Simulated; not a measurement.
# CdPb in the L11 ordering: lattice stability ahead of a resistivity run, part 2 of 3

Question: is the lattice of CdPb in the L11 ordering stable, and if so, what are its coupling constant and resistivity?

DFT PBE, scalar-relativistic, plane waves, PAW.

So far. Step 2 (Relaxation): The largest force is now zero by symmetry and the largest stress component 0.0076 GPa. Step 3 (Relaxing cell and atoms): The largest force is now zero by symmetry and the largest stress component 0.0045 GPa. The relaxed cell has a = 3.608, c = 15.161 Å (conventional setting).

The structure was built from a prototype and need not be the compound's stable phase.

**4. Relaxing tightly for phonons**

No force is left; the cell is relaxed once more with another smearing and tight thresholds.

Input file input.yaml:

```yaml
crystal:
  lattice:
    - [4.6186550726, 2.0672660772, 2.0672660772]
    - [2.0672660772, 4.6186550726, 2.0672660772]
    - [2.0672660772, 2.0672660772, 4.6186550726]
  atoms:
    - { symbol: Cd, position: [0.0, 0.0, 0.0] }
    - { symbol: Pb, position: [0.5, 0.5, 0.5] }
kpoints:
  mp_grid: { grid: [9, 9, 9] }
hamiltonian:
  xc: pbe
scf:
  occupations: { method: methfessel_paxton, width: 0.2 }
output:
  forces: true
  stress: true
  eigenvalues: true
relax:
  adjacent_minimum: "off"
  f_tol: 0.001
  max_steps: 60
  cell: { stress_tol: 0.01 }
```

On the command line:

```sh
$ dft run input.yaml --threads 4 --pin off --max-ram 8192MiB --backend cpu --events-out ev --progress --plain --runs-dir out
```

Numbers of over 12 decimals in the logs are rounded to 6 here.

The log of the run:

```text
[the first part of the log is left out]
  E_hartree    = 2023.389059
  E_xc         = -397.196407
  E_vxc        = -353.676796  (∫ρ·V_xc dr)
  E_paw        = -14488.318945  (= ΣΔE_a)
  E_vpaw       = -874.377243  (= ΣTr[D̂ρ^β])
  E_aug_tail   = 0.000066  (compensation charges beyond the density's cutoff)
  E_ewald      = -3983.380788
  E_smearing   = 0.001211  (= −TS)
  E_closure    = -0.000000  (closes the sum)
  Σ components = -20160.751507   (vs F -20160.751507, Δ=0.00e0)
[...]
--- Stress (GPa, compression-positive) ---
       -0.006343      -0.000029      -0.000029
       -0.000029      -0.006343      -0.000029
       -0.000029      -0.000029      -0.006343
  P = ⅓ Tr σ = -0.0063 GPa (-0.063 kbar)
--- Band table (eV; the first three rows and the last of 85) ---
[...]
--- Relaxed structure (3 steps of the walk, 3 accepted, 1 SCFs on fresh bases) ---
[...]
cell:  # Å, volume = 56.9960 Å³
    - [4.616569, 2.063375, 2.063375]
    - [2.063375, 4.616569, 2.063375]
    - [2.063375, 2.063375, 4.616569]
  atoms:
    - { symbol: Cd, position: [0, 0, 0] }
    - { symbol: Pb, position: [0.5, 0.5, 0.500000] }
```

Elapsed: 4.4 s, on 4 threads of Arm Neoverse V2, shared host; peak memory 0.42 GiB; 16 s of CPU time.

The steps of the relaxation:

| step | energy less that of the first step (eV) | largest force component (eV/Å) | pressure (GPa) | volume (Å³) |
| --- | --- | --- | --- | --- |
| 1 | 0.0000 | 0.0000 | 0.00 | 56.98 |
| 2 | 0.0000 | 0.0000 | 0.00 | 56.98 |
| 3 | 0.0000 | 0.0000 | -0.01 | 57.00 |
| 4 | 0.0000 | 0.0000 | -0.01 | 57.00 |

The log counts 1 steps on a newly chosen plane-wave basis, not all of them marked here; energy and pressure can jump at such steps.

| conventional cell, symmetrised | before | after | change |
| --- | --- | --- | --- |
| a (Å) | 3.608 | 3.611 | +0.1 % |
| b (Å) | 3.608 | 3.611 | +0.1 % |
| c (Å) | 15.161 | 15.144 | -0.1 % |
| volume (Å³/atom) | 28.49 | 28.50 | +0.0 % |

Final coordinates:

```
Cd Pb
1.0
     4.61657    2.06337    2.06337
     2.06337    4.61657    2.06337
     2.06337    2.06337    4.61657
Cd Pb
1 1
Cartesian
  0.0000 0.0000 0.0000
  4.3717 4.3717 4.3717
```

This step gave:

```yaml
pressure: -0.006343 GPa
volume_per_atom: 28.50 Å³
```

The largest force is now zero by symmetry and the largest stress component 0.0063 GPa, small enough for phonons.

**5. Phonons by linear response: q 2×2×2, k 6×6×6**

Before any scattering is computed, the phonons show whether the structure is a minimum.

Input file input.yaml:

```yaml
crystal:
  lattice:
    - [4.6165694414, 2.0633748287, 2.0633748287]
    - [2.0633748287, 4.6165694414, 2.0633748287]
    - [2.0633748287, 2.0633748287, 4.6165694414]
  atoms:
    - { symbol: Cd, position: [0.0, 0.0, 0.0] }
    - { symbol: Pb, position: [0.5, 0.5, 0.5] }
kpoints:
  mp_grid: { grid: [6, 6, 6] }
hamiltonian:
  xc: pbe
scf:
  occupations: { method: methfessel_paxton, width: 0.2 }
output:
  eigenvalues: true
phonons:
  method: dfpt
  qmesh: [2, 2, 2]
  temperatures: { t_max: 1000, t_step: 50 }
  qpath:
    path:
      - [[0.0, 0.0, 0.0], [0.5, 0.5, 0.5], [0.80490876, 0.19509124, 0.5]]
      - [[0.5, -0.19509124, 0.19509124], [0.5, 0.0, 0.0], [0.0, 0.0, 0.0], [0.34754562, -0.34754562, 0.0]]
      - [[0.65245438, 0.0, 0.34754562], [0.5, 0.0, 0.5], [0.0, 0.0, 0.0]]
    npoints: 10
```

The log of the run:

```text
[...]
Crystal: 2 atoms, lattice volume = 56.996 Å³
Basis set: ecut = 420 eV, 1085 PW (Γ), exchange–correlation on 80×80×80 points (8 copies of the dense FFT grid, shifted against one another)
Bands: 21, of which v1, the nominal top of the filled ones, is band 17 counted from 1 (16 counted from 0)
Symmetry: 12 space group operations
k-points: 32 of 216
[...]
SCF iter   1: F=—  HF=-20160.699480 eV  |F-HF|=—  |Δ(HF+E_count)|=         —  Δρ=1.97e-3  dr2=6.39e-3  ethr=1.77e-3  ⟨swp⟩=4.9  Hψ=2703  notcnv=0
[...]
SCF iter   8: F=-20160.698466 eV  HF=-20160.698466 eV  |F-HF|=3.64e-12  |Δ(HF+E_count)|=  4.33e-10  S|Δr|=    0.00e0  Δρ=1.74e-7  dr2=7.43e-12  ethr=1.00e-12  ⟨swp⟩=5.8  Hψ=3535  notcnv=0
SCF 1 converged in 8 iterations: F = -20160.698466 eV  dr2 = 7.43e-12
[...]
SCF iter   1: F=—  HF=-20160.698462 eV  |F-HF|=—  |Δ(HF+E_count)|=         —  Δρ=2.36e-7  dr2=2.40e-11  ethr=2.37e-8  ⟨swp⟩=3.9  Hψ=4659  notcnv=0
eigensolver tolerance schedule: the retry pair's looser diagonalisation over-reported the residual by 336009.21 of it (diagonalisation noise at an unbounded share of the residual, at the tolerance the schedule requests for it); recorded, not acted on — ethr = c·dr2/N_el stays at c = 1.0e-1
[...]
SCF iter   2: F=—  HF=-20160.698466 eV  |F-HF|=—  |Δ(HF+E_count)|=   3.13e-6  S|Δr|=    0.00e0  Δρ=1.55e-7  dr2=2.15e-11  ethr=1.00e-12  ⟨swp⟩=3.3  Hψ=1553  notcnv=0
SCF iter   3: F=-20160.698466 eV  HF=-20160.698466 eV  |F-HF|=7.28e-12  |Δ(HF+E_count)|=  7.28e-12  S|Δr|=    0.00e0  Δρ=7.63e-8  dr2=1.61e-12  ethr=1.00e-12  ⟨swp⟩=3.3  Hψ=2127  notcnv=0
SCF 2 converged in 3 iterations: F = -20160.698466 eV  dr2 = 1.61e-12
phonons: the bands overlap, so this run is a metal and interpolates without the dipole-dipole term. If the crystal is really an insulator or semiconductor, its LO-TO splitting is missing
NSCF: frozen V_eff on 32 k-points
WARN: eigensolver did not converge (k=13): 1 band(s) unlocked after 20 sweeps at ethr=1.43e-12 eV (storage-precision floor; scheduled 1.00e-12 eV) (lowest unlocked band 20, counted from 0; max residual 4.29e-6 eV among the unlocked bands, 4.29e-6 eV over every band; other slots of this pass that fall short are told together in one closing line; warning suppressed until the next SCF loop or pass starts)
[...]
DFPT response loops at q = (0, 0, 0) (fractional): preconditioner auto → Kerker (q_TF=auto, 2.503 Å⁻¹) (partly filled bands, converged f_vac=0.000); β = 1.00, the filter's whole step (`scf.mixing.beta` (0.50) is not read by the response loops under this deck's `scf.mixing.preconditioner`; to damp them name `kerker` or `kerker_dos`, under which they read `scf.mixing.beta`, and type it under 1.00, their step now; both keys bind the ground state too); Broyden in place of MSR1
[...]
SCF converged after 8 iterations
Stability not checked: this state was not tested for a lower state beside it, because cold or Methfessel-Paxton smearing, or corrected tetrahedra, fill the levels in a way that the test cannot read (fill_not_monotonic; see scf.lower_state_search)
Free energy (F): -20160.698466 eV
[...]
Internal energy: -20160.698679 eV  (E = F + TS)
E sigma→0 (E₀):  -20160.698519 eV
Entropy (-TS):   0.000214 eV (0.107 meV/atom)
Fermi energy:    10.938333 eV
[...]
--- Band table (eV; the first three rows and the last of 32) ---
  k-point 0: bands = [... 13 lower, 2.4854, 2.4854, 8.4750, 8.5173, 16.4406, 16.4406, 20.2641, 20.4217]
  k-point 1: bands = [... 13 lower, 2.4128, 2.4665, 8.2051, 9.6622, 13.5273, 15.7244, 17.6319, 18.8383]
  k-point 2: bands = [... 13 lower, 2.5620, 2.6407, 8.1680, 10.3343, 11.9043, 14.1905, 14.6989, 17.3368]
  k-point 31: bands = [... 13 lower, 2.4682, 2.4682, 4.7289, 16.3720, 16.4796, 16.7713, 16.7713, 19.5620]
--- Phonons (Γ-DFPT): 2 representative perturbations + reference (Σ response iterations 6) ---
  ASR residual: 1.443e-4 → 0.000e0 eV/Å²; symmetrization residual: 1.920e-5 eV/Å²
  ASR residual per site (eV/Å²): 3.66e-5 1.44e-4
  Γ frequencies (cm⁻¹): 0.00 0.00 0.00 43.20 43.20 108.70
--- Phonons (arbitrary-q DFPT): 4 irreducible q on the 2×2×2 mesh ---
  q = [0.0000, 0.0000, 0.0000] (star 1, of the zone-centre solve; hermiticity 2.76e-5, symmetrization 8.74e-12): -0.00 0.00 0.00 43.20 43.20 108.70
  q = [0.0000, 0.0000, -0.5000] (star 3, 4 solved perturbations in 360 linear systems a pass and spin channel, the states on 112 of 216 k-point pairs; hermiticity 1.51e-6, symmetrization 4.49e-12): 32.40 36.88 41.01 62.58 68.12 82.44
[...]
q = [-0.5000, -0.5000, -0.5000] (star 1, 2 solved perturbations on 68 of 216 k-point pairs; hermiticity 5.55e-12, symmetrization 4.10e-11): 21.06 21.06 34.56 34.56 61.90 80.46
  sum rule: each row above includes the acoustic sum rule's correction from the zone centre's row sums; it moved no ω² by more than (0.49 cm⁻¹)²
  mesh force constants: q→R imaginary residual 3.34e-17; ASR residual 1.443e-4 → 0.000e0 eV/Å²; symmetrization residual 8.882e-16 eV/Å²
  interpolated dispersion: 73 rows × 6 modes
  density of states and harmonic sums: on the 20×20×20 q-mesh, interpolated from the force constants of a 2×2×2 supercell (no non-analytic term)
  largest difference from the sums on the solved wave vectors: F 1.85e-1 eV, S 2.32e-4 and C_V 4.69e-5 eV/K
  zero-point energy: 0.018254 eV/cell   skipped modes (ω ≤ 0): 151, of them read as no rigid motion or as one in doubt: 148 (2.059e-1 modes/cell left out, lowest -11.79 cm⁻¹)   left out of the sums: 3.44e-2 of the cell's modes: C_V's classical limit lies that fraction below 3 k_B per atom; for a crystal, a wire or a layer, F and S can be off by more, and a phonons.interpolated_qmesh denser along its periods is the remedy for the sampling
```

Elapsed: 39 s, on 4 threads; peak memory 0.76 GiB.

Numbers from this step:

```yaml
share_of_imaginary_modes_in_the_plain_interpolation_between_solved_wavevectors: 0.0315
highest_frequency_solved_or_plainly_interpolated: 108.7 cm⁻¹
```

Solved on the 2×2×2 mesh alone; all other wavevectors are interpolated. Phonon branches along the path, in cm⁻¹:

| point | branch 1 | branch 2 | branch 3 | branch 4 | branch 5 | branch 6 |
| --- | --- | --- | --- | --- | --- | --- |
| Γ | 0 | 0 | 0 | 43 | 43 | 109 |
| halfway | 13 | 13 | 35 | 40 | 40 | 99 |
| T | 21 | 21 | 35 | 35 | 62 | 80 |
| halfway | 20 | 29 | 40 | 43 | 68 | 88 |
| H2 | -10 | 41 | 51 | 58 | 67 | 91 |
| jump to H0 | -10 | 41 | 51 | 58 | 67 | 91 |
| halfway | 18 | 39 | 56 | 58 | 66 | 85 |
| L | 32 | 37 | 41 | 63 | 68 | 82 |
| halfway | 21 | 22 | 42 | 45 | 56 | 98 |
| Γ | 0 | 0 | 0 | 43 | 43 | 109 |
| halfway | -9 | 36 | 46 | 50 | 58 | 96 |
| S0 | -10 | 46 | 47 | 61 | 66 | 91 |
| jump to S2 | -10 | 46 | 47 | 61 | 66 | 91 |
| halfway | -11 | 30 | 47 | 54 | 72 | 97 |
| F | -12 | 20 | 47 | 49 | 74 | 99 |
| halfway | 11 | 20 | 45 | 48 | 54 | 99 |
| Γ | 0 | 0 | 0 | 43 | 43 | 109 |

The phonon branches as a text plot (rows in cm⁻¹; labels by their first letter):

```
    106 |**                         ******                    ***
    101 |  *                       *      **          ***   **
     96 |   *                     *         **      **   ***
     91 |           ******       *            ** ***
     86 |    *    **      **    *               *
     81 |     ****          ****
     76 |                                              *
     71 |           ****                           **** **
     66 |        ***    *********                 *       *
     61 |     ***       *** ******            *****        *
     56 |    *         *  **     **        ******  **       *
     51 |             ****  *      **     * **** *   ****    *
     46 |           **            *  ** ****** ******************
     41 |****     **    **** ************  *  *    *            *
     36 |    ******   **    *****  *      * **      *         *
     31 |  *      ****       *****  *      *
     26 |       **          *            *           *         *
     21 | *  ***  **              ** *    *           *******
     16 |   *       *     **       **    *                   *
     11 |  *         *              *** *                 *******
      6 |**                           * *                     ***
      1 |*                             *                        *
     -4 |             *  *              **               *
     -9 |              **                 ***************
         Γ    T        H|H    L        Γ         S|S   F        Γ
```

Lowest modes at the softest wavevector of the mesh. Modes at q = (0.500, 0.000, 0.500), with each element's share of the kinetic energy (negative means imaginary):

| mode | frequency (cm⁻¹) | Cd % | Pb % |
| --- | --- | --- | --- |
| 1 | -11.8 | 45 | 55 |
| 2 | 19.7 | 85 | 15 |
| 3 | 47.3 | 44 | 56 |
| 4 | 49.4 | 15 | 85 |
| 5 | 73.6 | 51 | 49 |
| 6 | 99.3 | 60 | 40 |

Displacements in mode 1 (-11.8 cm⁻¹), the largest set to 1, in the home cell:
```
Cd1 -0.32  1.00 -0.32
Pb2 -0.54 -0.45 -0.54
```

Displacements in mode 3 (47.3 cm⁻¹), the largest set to 1, in the home cell:
```
Cd1  0.89  0.40  0.89
Pb2  0.33 -1.00  0.33
```

Among the solved wavevectors the lowest mode, translations apart, is -11.8 cm⁻¹, imaginary.

**6. Phonons: q 3×3×3, k 9×9×9**

An imaginary mode on so few k-points may come from the sampling, so the phonons are repeated with another q and k mesh.

Edit input.yaml of step 5 so:

```diff
@@ -9,3 +9,3 @@
 kpoints:
-  mp_grid: { grid: [6, 6, 6] }
+  mp_grid: { grid: [9, 9, 9] }
 hamiltonian:
@@ -18,3 +18,3 @@
   method: dfpt
-  qmesh: [2, 2, 2]
+  qmesh: [3, 3, 3]
   temperatures: { t_max: 1000, t_step: 50 }
```

The log of the run:

```text
[...]
Crystal: 2 atoms, lattice volume = 56.996 Å³
Basis set: ecut = 420 eV, 1085 PW (Γ), exchange–correlation on 80×80×80 points (8 copies of the dense FFT grid, shifted against one another)
Bands: 21, of which v1, the nominal top of the filled ones, is band 17 counted from 1 (16 counted from 0)
Symmetry: 12 space group operations
k-points: 85 of 729
[...]
SCF iter   1: F=—  HF=-20160.751048 eV  |F-HF|=—  |Δ(HF+E_count)|=         —  Δρ=1.40e-3  dr2=1.56e-3  ethr=1.77e-3  ⟨swp⟩=5.0  Hψ=7175  notcnv=0
[...]
SCF iter  10: F=-20160.751507 eV  HF=-20160.751507 eV  |F-HF|=1.09e-11  |Δ(HF+E_count)|=  3.64e-12  S|Δr|=    0.00e0  Δρ=5.64e-8  dr2=1.79e-12  ethr=1.00e-12  ⟨swp⟩=6.6  Hψ=7937  notcnv=0
SCF 1 converged in 10 iterations: F = -20160.751507 eV  dr2 = 1.79e-12
[...]
SCF iter   3: F=-20160.751507 eV  HF=-20160.751507 eV  |F-HF|=0.00e0  |Δ(HF+E_count)|=    0.00e0  S|Δr|=    0.00e0  Δρ=3.69e-8  dr2=7.67e-13  ethr=1.00e-12  ⟨swp⟩=1.0  Hψ=3912  notcnv=0
SCF 2 converged in 3 iterations: F = -20160.751507 eV  dr2 = 7.67e-13
[...]
SCF converged after 10 iterations
[...]
Free energy (F): -20160.751507 eV
[...]
Internal energy: -20160.752718 eV  (E = F + TS)
E sigma→0 (E₀):  -20160.751810 eV
Entropy (-TS):   0.001211 eV (0.606 meV/atom)
Fermi energy:    10.892723 eV
Step filling:    the computed levels leave a gap of 0.0240 eV = 0.1 smearing widths at the electron count; against every level under it full and every level over it empty, smearing changes F+E_penalty+E_count by -0.650 meV and its σ→0 estimate by -0.953 meV
[...]
--- Band table (eV; the first three rows and the last of 85) ---
  k-point 0: bands = [... 13 lower, 2.4402, 2.4402, 8.4531, 8.5151, 16.4602, 16.4602, 20.2848, 20.4355]
  k-point 1: bands = [... 13 lower, 2.4027, 2.4311, 8.1994, 9.1665, 14.8177, 16.0984, 18.8609, 19.4072]
  k-point 2: bands = [... 13 lower, 2.4133, 2.4200, 8.2402, 10.2085, 12.3414, 15.3710, 16.3810, 18.3565]
  k-point 84: bands = [... 13 lower, 2.4192, 2.4595, 4.9248, 14.5213, 16.1123, 16.3469, 16.9735, 18.5193]
[...]
ASR residual: 4.525e-5 → 0.000e0 eV/Å²; symmetrization residual: 1.906e-5 eV/Å²
  ASR residual per site (eV/Å²): 4.03e-5 4.53e-5
  Γ frequencies (cm⁻¹): 0.00 0.00 0.00 38.32 38.32 102.53
--- Phonons (arbitrary-q DFPT): 6 irreducible q on the 3×3×3 mesh ---
[...]
interpolated dispersion: 73 rows × 6 modes
[...]
```

Elapsed: 6 min, on 4 threads; peak memory 2.2 GiB.

This step gave:

```
share of imaginary modes in the plain interpolation between solved wavevectors : 0.0163
highest frequency, solved or plainly interpolated                              : 102.5 cm⁻¹
```

Solved on the 3×3×3 mesh alone; all other wavevectors are interpolated. Phonon branches along the path, in cm⁻¹:

| point | branch 1 | branch 2 | branch 3 | branch 4 | branch 5 | branch 6 |
| --- | --- | --- | --- | --- | --- | --- |
| Γ | 0 | 0 | 0 | 38 | 38 | 102 |
| halfway | 16 | 16 | 39 | 40 | 40 | 99 |
| T | 24 | 24 | 39 | 39 | 61 | 92 |
| halfway | 9 | 28 | 40 | 46 | 71 | 90 |
| H2 | 13 | 39 | 59 | 64 | 75 | 94 |
| jump to H0 | 13 | 39 | 59 | 64 | 75 | 94 |
| halfway | 30 | 47 | 60 | 64 | 76 | 88 |
| L | 44 | 46 | 48 | 65 | 76 | 84 |
| halfway | 26 | 29 | 42 | 45 | 59 | 95 |
| Γ | 0 | 0 | 0 | 38 | 38 | 102 |
| halfway | 13 | 39 | 48 | 52 | 62 | 94 |
| S0 | 13 | 47 | 51 | 71 | 72 | 93 |
| jump to S2 | 13 | 47 | 51 | 71 | 72 | 93 |
| halfway | -8 | 28 | 44 | 60 | 77 | 95 |
| F | -15 | 12 | 41 | 53 | 78 | 96 |
| halfway | 11 | 12 | 44 | 47 | 58 | 97 |
| Γ | 0 | 0 | 0 | 38 | 38 | 102 |

The phonon branches as a text plot (rows in cm⁻¹; labels by their first letter):

```
    100 |***                       ********                  ****
     95 |   **        ***         *        ***    ***********
     90 |     ********   **      *            ****
     85 |                  ******
     80 |                                             **
     76 |            ************               ** ***  **
     71 |         ***            *             *  *       *
     66 |       **      ** *****              *  * *       *
     61 |     **       *****    * *         **  *   *
     56 |    *        **    *    *         *  ****   *      *
     51 |           **       *     *      * **** **   *****
     46 |   *      **     ********* *    * ****   ***     *****
     41 | **********    **   ********** *** **     * *****   ****
     36 |*     ** *    *    *    * * **** *                   * *
     31 |  *     *   **    *               *        *
     26 | *   *******     *       * *                          *
     22 |    *   *       *         * *   **          *
     17 |   *     *     *           *    *    ****
     12 | **                         ** *  ***    **  ********  *
      7 |*         *                  * ***                   **
      2 |*             *               **                      **
     -3 |                                           *    *
     -8 |           * *
    -13 |            *                               ****
         Γ    T        H|H    L        Γ         S|S   F        Γ
```

Lowest modes at the softest wavevector of the mesh. The modes at q = (0.333, 0.000, 0.333) (shares of kinetic energy by element, %):

| mode | frequency (cm⁻¹) | Cd % | Pb % |
| --- | --- | --- | --- |
| 1 | 10.5 | 57 | 43 |
| 2 | 14.3 | 70 | 30 |
| 3 | 45.3 | 50 | 50 |
| 4 | 47.9 | 30 | 70 |
| 5 | 69.9 | 28 | 72 |
| 6 | 94.9 | 64 | 36 |

Displacements in mode 1 (10.5 cm⁻¹), the largest set to 1, in the home cell (x, y, z of the real part, then of the imaginary part):
```
Cd1 -0.10  0.98 -0.10 -0.02  0.20 -0.02
Pb2 -0.21 -0.31 -0.21  0.23  0.35  0.23
```

Displacements in mode 6 (94.9 cm⁻¹), the largest set to 1, in the home cell (x, y, z of the real part, then of the imaginary part):
```
Cd1 -0.80 -0.99 -0.80 -0.12 -0.15 -0.12
Pb2 -0.07 -0.51 -0.07  0.09  0.64  0.09
```

The modes has structure finer than the step of the table below, so its rows give means over 5 cm⁻¹, whole bins alone (the curve runs from -24.5 to 116 cm⁻¹). Peaks (cm⁻¹: height): Cd 40.7: 0.0503, 92.7: 0.0822; Pb 46.9: 0.0645, 73.3: 0.0577, 92.7: 0.0377.

Phonopy on the run's constants, 19x19x19 mesh, Gaussian sigma 2.0 cm⁻¹. Table of modes by wavenumber; means over each step; values in 1/cm⁻¹/cell:

| wavenumber (cm⁻¹) | Cd | Pb |
| --- | --- | --- |
| -20 | 4.9e-5 | 2.4e-5 |
| -15 | 0.00200 | 0.00101 |
| -10 | 0.00633 | 0.00332 |
| -5 | 0.00423 | 0.00232 |
| 0 | 0.00228 | 0.00155 |
| 5 | 0.00762 | 0.00633 |
| 10 | 0.0211 | 0.0180 |
| 15 | 0.0334 | 0.0261 |
| 20 | 0.0299 | 0.0246 |
| 25 | 0.0282 | 0.0253 |
| 30 | 0.0299 | 0.0241 |
| 35 | 0.0351 | 0.0273 |
| 40 | 0.0486 | 0.0454 |
| 45 | 0.0442 | 0.0610 |
| 50 | 0.0404 | 0.0602 |
| 55 | 0.0336 | 0.0434 |
| 60 | 0.0279 | 0.0366 |
| 65 | 0.0244 | 0.0378 |
| 70 | 0.0200 | 0.0449 |
| 75 | 0.0184 | 0.0449 |
| 80 | 0.00273 | 0.00581 |
| 85 | 0.00959 | 0.00238 |
| 90 | 0.0583 | 0.0225 |
| 95 | 0.0578 | 0.0284 |
| 100 | 0.0128 | 0.00604 |
| 105 | 0.00112 | 5.5e-4 |
| 110 | 5.5e-6 | 1.9e-6 |

No LO-TO term; unit eigenvectors of the mass-weighted matrix. Modes at Γ, with each element's share of the kinetic energy:

| mode | frequency (cm⁻¹) | symmetry | Cd % | Pb % |
| --- | --- | --- | --- | --- |
| 1 | 0.0 | unnamed | 35 | 65 |
| 2 | 0.0 | unnamed | 35 | 65 |
| 3 | 0.0 | unnamed | 35 | 65 |
| 4 | 38.3 | Eu | 65 | 35 |
| 5 | 38.3 | Eu | 65 | 35 |
| 6 | 102.5 | A2u | 65 | 35 |

Displacements in mode 4 (38.3 cm⁻¹), the largest set to 1:
```
Cd1 -0.87  1.00 -0.13
Pb2  0.47 -0.54  0.07
```

Displacements in mode 6 (102.5 cm⁻¹), the largest set to 1:
```
Cd1  1.00  1.00  1.00
Pb2 -0.54 -0.54 -0.54
```

Among the solved wavevectors the lowest mode, translations apart, is 10.5 cm⁻¹, so these are real on this k mesh. This mesh lacks the wavevector at which the coarser one was unstable.

(Continued in part 3 of 3.)

[Logs are printed without paths, hosts, clocks, repeated set-up lines and the standing remarks that a program may print on its own settings, such as how far it seeks lower states.]

[Hosts, paths, dates, database ids (printed as entryN), source tags and the programs' standing remarks are cut or masked in the printed files.]
